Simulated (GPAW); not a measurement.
### STM contrast on Mo2CO2 MXene monolayer

The cell holds 5 atoms: 2 O, 2 Mo and 1 C. Cell: a = 3.072 Å, b = 3.072 Å, c = 22.500 Å, α = 90.0°, β = 90.0°, γ = 120.0°. Vacuum lies along c.

```
method                              : GPAW, PAW setups; slab in vacuum (and 1 further level or step)
program                             : GPAW 26.7.0
settings of one run                 : mode pw, cutoff 500 eV, PBE, k mesh (12, 12), fermi-dirac smearing, smearing width 0.05 eV, nbands 160, dipole on, probe 6.8 Å, height 3.5 Å, vac 9 Å, STM (-0.5, 0.5) V
cost                                : 3 runs, 23 min in all on 1 thread of Arm Neoverse V1, shared host (the runs of this entry)
notes                               : This run has no spin polarisation, although Mo can carry a moment. The images are of Tersoff-Hamann type: an s-wave tip, no tip-sample forces, heights closer than in a microscope. The layer’s cell and atoms come from the relaxation; spin-orbit coupling and temperature are left out.
work function, upper and lower face : 6.357 and 6.344 eV
dipole along the normal             : -5.4e-4 e Å
corrugation at -0.5 V               : 0.344 Å as printed, 0.16 Å or less without short-wave noise
corrugation at 0.5 V                : 0.152 Å as printed, 0.11 Å or less without short-wave noise
```

At -0.5 V and 0.5 V GPAW's map carries short-wave noise, which can't be real at this height: without waves under 1.5 Å it spans 0.16 Å against 0.34 Å printed and 0.11 Å against 0.15 Å printed. The reading below uses the filtered value, which may still be too high. The corrugation at constant current is largest at -0.5 V, where the tip height varies by 0.16 Å over the cell. Negative sample bias images filled states, positive bias empty ones.

[Logs are printed without paths, hosts, clocks, repeated set-up lines and the standing remarks that a program may print on its own settings, such as how far it seeks lower states.]

[Hosts, paths, dates, database ids (printed as entryN), source tags and the programs' standing remarks are cut or masked in the printed files.]
